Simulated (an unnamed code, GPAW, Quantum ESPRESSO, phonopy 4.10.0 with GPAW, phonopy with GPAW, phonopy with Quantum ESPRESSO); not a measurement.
# LiSc (Pm-3m): phonons from several programs, part 2 of 2

How far do programs and bases agree on the phonons of LiSc (Pm-3m)?

Quantum ESPRESSO 7.5; DFT LDA, plane waves, GBRV ultrasoft pseudopotentials (first level; the others are named where they enter).

So far, highest frequency (cm⁻¹): step 5 (force constants by phonopy, Quantum ESPRESSO LDA (own cell)) 372.

The structure was built from a prototype and need not be the compound's stable phase.

**8. Force constants by phonopy, GPAW LDA (own cell)**

Level of this step: DFT LDA, scalar-relativistic, plane waves, GPAW PAW setups (phonopy 4.10.0 with GPAW).

phonons.py reads:

```python
import numpy as np
import phonopy

ph = phonopy.load('phonopy_disp.yaml', produce_fc=False, is_nac=False)
f = np.load('forces.npy')
ph.forces = f - f.mean(axis=1, keepdims=True)
ph.produce_force_constants()
ph.symmetrize_force_constants()
ph.run_mesh([2, 2, 2], is_gamma_center=True)
for q, w, x in zip(ph.mesh.qpoints, ph.mesh.weights, ph.mesh.frequencies):
    print('q', np.round(q, 4), 'weight', w, 'THz', np.round(x, 3))
ph.run_mesh([15, 15, 15], is_gamma_center=True)
ph.run_thermal_properties(temperatures=[100, 300], cutoff_frequency=0.05)
for t, F, S, C in zip(*ph.thermal_properties.thermal_properties):
    print(f'T {t:.0f} K  F {F:.3f} kJ/mol  S {S:.3f} J/K/mol  Cv {C:.3f} J/K/mol')
```

Launch:

```
$ python phonons.py
```

Output:

```text
q [0. 0. 0.] weight 1 THz [-0.    -0.     0.    11.106 11.106 11.106]
q [-0.5  0.   0. ] weight 3 THz [ 3.395  3.856  3.856  9.572 10.521 10.521]
q [-0.5 -0.5  0. ] weight 3 THz [ 2.676  2.676  2.944  9.42   9.42  11.131]
q [-0.5 -0.5 -0.5] weight 1 THz [5.689 5.689 5.689 9.148 9.148 9.148]
T 100 K  F 7.424 kJ/mol  S 17.711 J/K/mol  Cv 24.702 J/K/mol
T 300 K  F -0.408 kJ/mol  S 57.114 J/K/mol  Cv 44.442 J/K/mol
```

Worked out from the results:

- mean frequency: 225 cm⁻¹
- Debye temperature (second moment): 469 K
- logarithmic mean frequency: 191.1 cm⁻¹
- highest optical zone-centre mode (no LO-TO term): 370.5 cm⁻¹
- lowest optical zone-centre mode: 370.5 cm⁻¹
- lowest mode on the q mesh (acoustic ones at the zone centre apart): 89.27 cm⁻¹
- zero-point energy per atom: 41.84 meV
- heat capacity at 300 K: 22.23 J/(mol atoms K)
- vibrational entropy at 300 K: 28.57 J/(mol atoms K)

No LO-TO term; unit eigenvectors of the mass-weighted matrix. Modes at Γ, with each element's share of the kinetic energy:

```
mode  frequency (cm⁻¹)  symmetry  Sc %  Li %
   1               0.0       T1u    87    13
   2               0.0       T1u    87    13
   3               0.0       T1u    87    13
   4             370.5       T1u    13    87
   5             370.5       T1u    13    87
   6             370.5       T1u    13    87
```

Frequencies (cm⁻¹) at each irreducible wavevector; negative means imaginary. Frequencies by wavevector:

| q (fractions) | star | mode 1 | mode 2 | mode 3 | mode 4 | mode 5 | mode 6 |
| --- | --- | --- | --- | --- | --- | --- | --- |
| 0 0 0 | 1 | 0 | 0 | 0 | 370.5 | 370.5 | 370.5 |
| -0.5 0 0 | 3 | 113.2 | 128.6 | 128.6 | 319.3 | 350.9 | 350.9 |
| -0.5 -0.5 0 | 3 | 89.27 | 89.27 | 98.2 | 314.2 | 314.2 | 371.3 |
| -0.5 -0.5 -0.5 | 1 | 189.8 | 189.8 | 189.8 | 305.1 | 305.1 | 305.1 |

Phonopy, no LO-TO term. Phonon branches along the path, in cm⁻¹:

```csv
point,branch 1,branch 2,branch 3,branch 4,branch 5,branch 6
Γ,0,0,0,370,370,370
halfway,72,88,88,348,362,362
X,113,129,129,319,351,351
halfway,105,111,114,317,332,361
M,89,89,98,314,314,371
halfway,56,103,123,331,348,361
Γ,0,0,0,370,370,370
halfway,105,105,134,331,342,342
R,190,190,190,305,305,305
halfway,123,130,141,314,333,339
X,113,129,129,319,351,351
jump to R,190,190,190,305,305,305
halfway,146,146,151,311,311,340
M,89,89,98,314,314,371
```

The phonon branches as a text plot (rows in cm⁻¹):

```
    364 |*****     ********************                       ***
    348 |   *******         ***      ****            *****
    333 |     *    **     ** *         ***        ****      **
    317 |      **************             ****  ********** ******
    302 |                                     ****        **
    286 |
    271 |
    255 |
    240 |
    224 |
    209 |
    193 |                                     **          *
    178 |                                   *** **         *
    162 |                                  *     **         *
    147 |                                 *       ***        *
    132 |      ****        **          ***         *******    *
    116 |     *******     *  *        *             ******    *
    101 |    **    ************      *  *                      **
     85 |   **        *****   *        *                        *
     70 |   *              **  *    * *
     54 |  *                 *  *    *
     39 | *                   * *  **
     23 |**                    *** *
      8 |*                       **
         Γ      X      M          Γ            R        X|R     M
```

Phonopy on the run's constants, 17x17x17 mesh, Gaussian sigma 2.9 cm-1. The phonon density of states by wavenumber; read off at these points; values in 1/cm⁻¹/cell:

```
wavenumber (cm⁻¹)       Li       Sc
            -10.0        0        0
              0.0   1.0e-5   6.9e-5
             10.0   2.8e-5   1.6e-4
             20.0   6.8e-5   4.4e-4
             30.0   2.5e-4  0.00172
             40.0   3.6e-4  0.00261
             50.0   5.4e-4  0.00422
             60.0   6.7e-4  0.00563
             70.0  0.00108  0.00991
             80.0  0.00119   0.0122
             90.0  0.00180   0.0206
            100.0  0.00191   0.0305
            110.0  0.00176   0.0484
            120.0  0.00145   0.0583
            124.0  0.00133   0.0703
            130.0   6.9e-4   0.0437
            140.0   5.8e-4   0.0156
            150.0   3.2e-4   0.0100
            160.0   2.0e-4  0.00745
            170.0   1.2e-4  0.00517
            180.0   3.9e-5  0.00302
            190.0        0   6.1e-4
            200.0        0        0
            210.0        0        0
            220.0        0        0
            230.0        0        0
            240.0        0        0
            250.0        0        0
            260.0        0        0
            270.0        0        0
            280.0        0        0
            290.0        0        0
            300.0   3.1e-4   6.0e-6
            310.0   0.0292  0.00162
            316.2   0.0716  0.00379
            320.0   0.0635  0.00267
            330.0   0.0405  0.00163
            340.0   0.0392  0.00171
            350.0   0.0526  0.00211
            356.7   0.0601  0.00269
            360.0   0.0546  0.00274
            370.0   0.0105   7.4e-4
            380.0   7.7e-6        0
            390.0        0        0
```

Harmonic thermodynamic functions per atom, summed by phonopy over a mesh off the zone centre; melting is ignored. Thermodynamic functions:

```
T (K)  F_vib (meV/atom)  S (J/mol-atom/K)  C_V (J/mol-atom/K)
    0             41.84                 0                   0
   50             41.45             2.695                5.79
  100             38.46             8.866               12.36
  200             23.25             20.05               19.58
  300             -2.15             28.57               22.23
  400             -35.3             35.14               23.34
  500            -74.55             40.41               23.89
  600            -118.8              44.8                24.2
  700            -167.2             48.54               24.39
  800            -219.2             51.81               24.52
  900            -274.4              54.7               24.61
 1000            -332.5              57.3               24.67
```

The highest mode goes from 371.9 cm⁻¹ in the first level to 371.3 cm⁻¹, in a cell 0.6 % larger.

**9. Side by side: Quantum ESPRESSO LDA GBRV ultrasoft 45 (own cell) and GPAW LDA 650 (own cell)**

Modes are matched by rank at each shared wavevector, so modes of unlike symmetry can be paired where their order differs.

Worked out from the results:

| Quantity | Value |
| --- | --- |
| root-mean-square difference | 0.58 cm⁻¹ |
| largest difference | 1.28 cm⁻¹ |
| root-mean-square difference on the path | 0.4 cm⁻¹ |
| largest difference on the path | 1.3 cm⁻¹ |

The 12 of 21 modes that differ most. Frequencies side by side:

```csv
q (reciprocal lattice),mode,Quantum ESPRESSO LDA GBRV ultrasoft 45 (own cell) (cm⁻¹),GPAW LDA 650 (own cell) (cm⁻¹)
0 0 0,4,371.1,370.5
0 0 0,5,371.1,370.5
0 0 0,6,371.1,370.5
-0.5 0 0,1,114.5,113.2
-0.5 -0.5 0,3,97.28,98.2
-0.5 -0.5 0,6,371.9,371.3
-0.5 -0.5 -0.5,1,190.6,189.8
-0.5 -0.5 -0.5,2,190.6,189.8
-0.5 -0.5 -0.5,3,190.6,189.8
-0.5 -0.5 -0.5,4,304.8,305.1
-0.5 -0.5 -0.5,5,304.8,305.1
-0.5 -0.5 -0.5,6,304.8,305.1
```

Lines: Quantum ESPRESSO LDA GBRV ultrasoft 45 (own cell). The phonon branches at the labelled points (cm⁻¹):

```csv
point,branch 1,branch 2,branch 3,branch 4,branch 5,branch 6
Γ,0,0,0,371,371,371
halfway,73,88,88,348,362,362
X,114,128,128,319,351,351
halfway,106,111,114,316,332,362
M,90,90,97,314,314,372
halfway,57,102,124,331,349,362
Γ,0,0,0,371,371,371
halfway,105,105,134,331,342,342
R,191,191,191,305,305,305
halfway,123,130,141,313,333,339
X,114,128,128,319,351,351
R,191,191,191,305,305,305
halfway,146,146,151,311,311,340
M,90,90,97,314,314,372
```

The same for GPAW LDA 650 (own cell):

```csv
point,branch 1,branch 2,branch 3,branch 4,branch 5,branch 6
Γ,0,0,0,370,370,370
X,113,129,129,319,351,351
M,89,89,98,314,314,371
Γ,0,0,0,370,370,370
R,190,190,190,305,305,305
X,113,129,129,319,351,351
R,190,190,190,305,305,305
M,89,89,98,314,314,371
```

The first set of phonon branches as a text plot (rows in cm⁻¹):

```
    364 |*****     ********************                        **
    349 |   *******         ***      ****            *****    *
    333 |     *    **     ** *         ***        ****      **
    318 |      **************             ***   ********** * ****
    302 |                                    *****        ***
    287 |
    271 |
    256 |
    240 |
    225 |
    209 |
    194 |                                    ***          *
    178 |                                   *** **         *
    163 |                                  *     **         *
    147 |                                 *       ***        *
    132 |      ****        **          ***         *******    *
    116 |     *******     *  *        *             ******    *
    101 |    **     ***********      *  *                      **
     85 |   **        *****   *        *                        *
     70 |   *              **  *    * *
     54 |  *                 *  *    *
     39 | *                   * *  **
     23 |**                    *** *
      8 |*                       **
         Γ      X      M          Γ            R         R      M
```

Differences on the mesh leave out the acoustic modes at Γ and count each listed wavevector once.

The largest difference on the solved modes is 1.28 cm⁻¹, 0.34 % of the first level's highest frequency.

**10. Displaced cells, GPAW LDA sz(dzp)**

Atomic orbitals (sz(dzp)) on a grid make a smaller and less complete basis than plane waves.

This step: DFT LDA, scalar-relativistic, numerical atomic orbitals (sz(dzp)), GPAW PAW setups (GPAW 26.7.0).

forces.py reads:

```python
import os
import numpy as np
from ase.io import read, write
from gpaw import GPAW, FermiDirac
from glob import glob
from ase.parallel import parprint, world

def calculator(label):
    return GPAW(mode='lcao', basis='sz(dzp)', h=0.14, xc='LDA', kpts={'size': (5, 5, 5), 'gamma': True},
                occupations=FermiDirac(0.1), convergence={'density': 1e-7}, maxiter=200, txt=label + '.txt')

forces = []
for name in sorted(glob('POSCAR-*')):
    atoms = read(name, format='vasp')
    atoms.calc = calculator(name.replace('POSCAR', 'disp'))
    forces.append(atoms.get_forces())
    parprint(name, 'energy', round(atoms.get_potential_energy(), 6), 'eV  largest force', round(float(abs(forces[-1]).max()), 5), 'eV/A', flush=True)
if world.rank == 0:
    np.save('forces.npy', np.array(forces))
```

POSCAR reads:

```
Sc Li
 1.0000000000000000
     3.3966520999999998    0.0000000000000000    0.0000000000000000
     0.0000000000000000    3.3966520999999998    0.0000000000000000
     0.0000000000000000    0.0000000000000000    3.3966520999999998
 Sc  Li 
   1   1
Direct
  0.5000000000000000  0.5000000000000000  0.5000000000000000
  0.0000000000000000  0.0000000000000000  0.0000000000000000
```

displace.py reads:

```python
import phonopy
from phonopy.interface.calculator import read_crystal_structure, write_supercells_with_displacements

cell, info = read_crystal_structure('POSCAR', interface_mode='vasp')
ph = phonopy.Phonopy(cell, supercell_matrix=[2, 2, 2], primitive_matrix='P')
ph.generate_displacements(distance=0.02)
write_supercells_with_displacements('vasp', ph.supercell, ph.supercells_with_displacements)
ph.save('phonopy_disp.yaml')
print(len(ph.supercells_with_displacements), 'displaced supercells of', len(ph.supercell), 'atoms')
```

Launch:

```
$ python displace.py
$ mpirun -n 4 gpaw python forces.py
```

Output:

```text
POSCAR-001 energy -42.777133 eV  largest force 0.06361 eV/A
POSCAR-002 energy -42.777078 eV  largest force 0.06852 eV/A
```

Worked out from the results:

```yaml
net_force_left_over_by_displaced_cell: 5.60e-4, 8.00e-5 eV/Å
```

The largest force components lie between 0.064 and 0.069 eV/Å.

**11. Force constants by phonopy, GPAW LDA sz(dzp)**

phonons.py is that of step 8.

Launch:

```
$ python phonons.py
```

Output:

```text
q [0. 0. 0.] weight 1 THz [-0.    -0.     0.    11.787 11.787 11.787]
q [-0.5  0.   0. ] weight 3 THz [ 2.785  3.822  3.822 10.525 10.525 11.259]
q [-0.5 -0.5  0. ] weight 3 THz [ 1.465  1.465  2.814 10.727 11.98  11.98 ]
q [-0.5 -0.5 -0.5] weight 1 THz [ 5.89   5.89   5.89  11.417 11.417 11.417]
T 100 K  F 7.775 kJ/mol  S 18.446 J/K/mol  Cv 22.449 J/K/mol
T 300 K  F 0.167 kJ/mol  S 54.708 J/K/mol  Cv 41.928 J/K/mol
```

Numbers from this step:

```yaml
share_of_modes_beyond_3i_cm_minus1_on_the_dense_interpolated_mesh: 0.0307
lowest_frequency_on_the_path: -55.33 cm⁻¹
highest_optical_zone_centre_mode_no_lo_to_term: 393.2 cm⁻¹
lowest_optical_zone_centre_mode: 393.2 cm⁻¹
lowest_mode_on_the_q_mesh_acoustic_ones_at_the_zone_centre_apart: 48.87 cm⁻¹
```

No LO-TO term; unit eigenvectors of the mass-weighted matrix. The modes at Γ (shares of kinetic energy by element, %):

| mode | frequency (cm⁻¹) | symmetry | Sc % | Li % |
| --- | --- | --- | --- | --- |
| 1 | 0.0 | T1u | 87 | 13 |
| 2 | 0.0 | T1u | 87 | 13 |
| 3 | 0.0 | T1u | 87 | 13 |
| 4 | 393.2 | T1u | 13 | 87 |
| 5 | 393.2 | T1u | 13 | 87 |
| 6 | 393.2 | T1u | 13 | 87 |

Frequencies (cm⁻¹) at each irreducible wavevector; negative means imaginary. Frequencies by wavevector:

```csv
q (fractions),star,mode 1,mode 2,mode 3,mode 4,mode 5,mode 6
0 0 0,1,0,0,0,393.2,393.2,393.2
-0.5 0 0,3,92.9,127.5,127.5,351.1,351.1,375.6
-0.5 -0.5 0,3,48.87,48.87,93.87,357.8,399.6,399.6
-0.5 -0.5 -0.5,1,196.5,196.5,196.5,380.8,380.8,380.8
```

The thermal lines of the log leave the imaginary modes out and are not taken as results.

The highest mode goes from 372 cm⁻¹ in the first level to 400 cm⁻¹ in the same cell. Between the solved points the interpolation dips to 55i cm⁻¹, which a larger supercell would have to confirm.

**12. The two compared: Quantum ESPRESSO LDA GBRV ultrasoft 45 (own cell) and GPAW LDA sz(dzp)**

Modes are paired by rank here, not by symmetry.

Numbers from this step:

- root-mean-square difference: 40.43 cm⁻¹
- largest difference: 85.53 cm⁻¹
- root-mean-square difference on the path: 37.7 cm⁻¹
- largest difference on the path: 115 cm⁻¹

The 12 of 21 modes that differ most. Frequencies side by side:

| q (reciprocal lattice) | mode | Quantum ESPRESSO LDA GBRV ultrasoft 45 (own cell) (cm⁻¹) | GPAW LDA sz(dzp) (cm⁻¹) |
| --- | --- | --- | --- |
| 0 0 0 | 4 | 371.1 | 393.2 |
| 0 0 0 | 5 | 371.1 | 393.2 |
| -0.5 0 0 | 4 | 319 | 351.1 |
| -0.5 0 0 | 6 | 351.2 | 375.6 |
| -0.5 -0.5 0 | 1 | 89.47 | 48.87 |
| -0.5 -0.5 0 | 2 | 89.47 | 48.87 |
| -0.5 -0.5 0 | 4 | 314.1 | 357.8 |
| -0.5 -0.5 0 | 5 | 314.1 | 399.6 |
| -0.5 -0.5 0 | 6 | 371.9 | 399.6 |
| -0.5 -0.5 -0.5 | 4 | 304.8 | 380.8 |
| -0.5 -0.5 -0.5 | 5 | 304.8 | 380.8 |
| -0.5 -0.5 -0.5 | 6 | 304.8 | 380.8 |

Lines: Quantum ESPRESSO LDA GBRV ultrasoft 45 (own cell). Phonon branches along the path, in cm⁻¹:

| point | branch 1 | branch 2 | branch 3 | branch 4 | branch 5 | branch 6 |
| --- | --- | --- | --- | --- | --- | --- |
| Γ | 0 | 0 | 0 | 371 | 371 | 371 |
| halfway | 73 | 88 | 88 | 348 | 362 | 362 |
| X | 114 | 128 | 128 | 319 | 351 | 351 |
| halfway | 106 | 111 | 114 | 316 | 332 | 362 |
| M | 90 | 90 | 97 | 314 | 314 | 372 |
| halfway | 57 | 102 | 124 | 331 | 349 | 362 |
| Γ | 0 | 0 | 0 | 371 | 371 | 371 |
| halfway | 105 | 105 | 134 | 331 | 342 | 342 |
| R | 191 | 191 | 191 | 305 | 305 | 305 |
| halfway | 123 | 130 | 141 | 313 | 333 | 339 |
| X | 114 | 128 | 128 | 319 | 351 | 351 |
| R | 191 | 191 | 191 | 305 | 305 | 305 |
| halfway | 146 | 146 | 151 | 311 | 311 | 340 |
| M | 90 | 90 | 97 | 314 | 314 | 372 |

The same for GPAW LDA sz(dzp):

| point | branch 1 | branch 2 | branch 3 | branch 4 | branch 5 | branch 6 |
| --- | --- | --- | --- | --- | --- | --- |
| Γ | 0 | 0 | 0 | 393 | 393 | 393 |
| X | 93 | 128 | 128 | 351 | 351 | 376 |
| M | 49 | 49 | 94 | 358 | 400 | 400 |
| Γ | 0 | 0 | 0 | 393 | 393 | 393 |
| R | 196 | 196 | 196 | 381 | 381 | 381 |
| X | 93 | 128 | 128 | 351 | 351 | 376 |
| R | 196 | 196 | 196 | 381 | 381 | 381 |
| M | 49 | 49 | 94 | 358 | 400 | 400 |

The first set of phonon branches as a text plot (rows in cm⁻¹):

```
    390 |
    371 |****       ******************                         **
    352 |  *********         ***     ***             *****    *
    333 |    **    **     ****         ****       ****      **
    314 |      **************             ***** *****************
    295 |                                      *
    276 |
    257 |
    238 |
    220 |
    201 |
    182 |                                   ******        **
    163 |                                  *     **         *
    144 |                                **       ***        *
    125 |     ******      ***         ****          ******    *
    106 |    ******************         *             ****     **
     87 |   **        *****  **      * *                        *
     68 |  **              **  *    * *
     49 |  *                 *  *    *
     30 | *                   ** * **
     11 |*                      ** *
     -8 |                         *
    -27 |
    -46 |
         Γ      X      M          Γ            R         R      M
```

Differences on the mesh leave out the acoustic modes at Γ and count each listed wavevector once.

The largest difference on the solved modes is 85.5 cm⁻¹, 23 % of the first level's highest frequency, between 314 and 400 cm⁻¹ as paired by rank. With one functional a miss of this size is no scatter between programs: it points to the atomic-orbital basis of the second run.

**13. The ladder**

Results are set side by side.

No LO-TO term in any row. Ladder, by row:

```csv
level,volume (Å³/atom),highest (cm⁻¹),mean of the real modes (cm⁻¹),"deepest imaginary point, path included (cm⁻¹; 0: none)",zero-point energy (eV/cell),supercell
Quantum ESPRESSO LDA GBRV ultrasoft 45 (own cell),19.59,371.9,225.1,0,0.08374,2x2x2
GPAW LDA 650 (own cell),19.72,371.3,225,0,0.08368,2x2x2
GPAW LDA sz(dzp),19.59,399.6,244.9,-55.3,–,2x2x2
```

The highest mode spans 371.3 to 399.6 cm⁻¹ over the rows.

**14. Results**

```
space group after relaxation                                                     : Pm-3m
highest optical zone-centre mode (no LO-TO term) (first level)                   : 371.1 cm⁻¹
lowest mode on the q mesh (acoustic ones at the zone centre apart) (first level) : 89.5 cm⁻¹
zero-point energy per atom (first level)                                         : 41.9 meV
heat capacity at 300 K (first level)                                             : 22.2 J/(mol atoms K)
highest frequency, Quantum ESPRESSO LDA GBRV ultrasoft 45 (own cell)             : 371.9 cm⁻¹
highest frequency, GPAW LDA 650 (own cell)                                       : 371.3 cm⁻¹
highest frequency, GPAW LDA sz(dzp)                                              : 399.6 cm⁻¹
```

In words: In the first level's cell, GPAW LDA sz(dzp) misses Quantum ESPRESSO LDA GBRV ultrasoft 45 by 11 % of its highest frequency (root mean square). Each in its own relaxed cell, GPAW LDA 650 misses Quantum ESPRESSO LDA GBRV ultrasoft 45 by 0.16 % of its highest frequency (root mean square). With Quantum ESPRESSO LDA, LiSc is stable on the wavevectors solved, and its spectrum reaches 372 cm⁻¹. GPAW LDA 650 (own cell) and GPAW LDA sz(dzp) stand 11 % apart by the same measure. The levels ran on unlike k meshes (5×5×5 and 6×6×6), which enters the differences in a metal. Where modes are paired by rank, a crossing of modes can hide larger changes than these shares show. These are harmonic frequencies at zero temperature: anharmonic shifts and linewidths and thermal expansion are left out. In a metal the frequencies hang on the k mesh and the smearing, most of all near Kohn anomalies. The unnamed code's run uses PAW files made for PBE under another functional. The q mesh stands for a supercell only 6.8 Å across, so branches between the solved wavevectors are rough. The structure is a hypothetical one, built on a prototype. The electrons are smeared by 0.1 eV in the forces, which acts like an electron temperature; in a metal or semimetal, modes can move by several per cent with it and with the k mesh.

[Host names and launcher messages were left out of these logs when they were recorded.]

[Logs are printed without paths, hosts, clocks, repeated set-up lines and the standing remarks that a program may print on its own settings, such as how far it seeks lower states.]

[Hosts, paths, dates, database ids (printed as entryN), source tags and the programs' standing remarks are cut or masked in the printed files.]
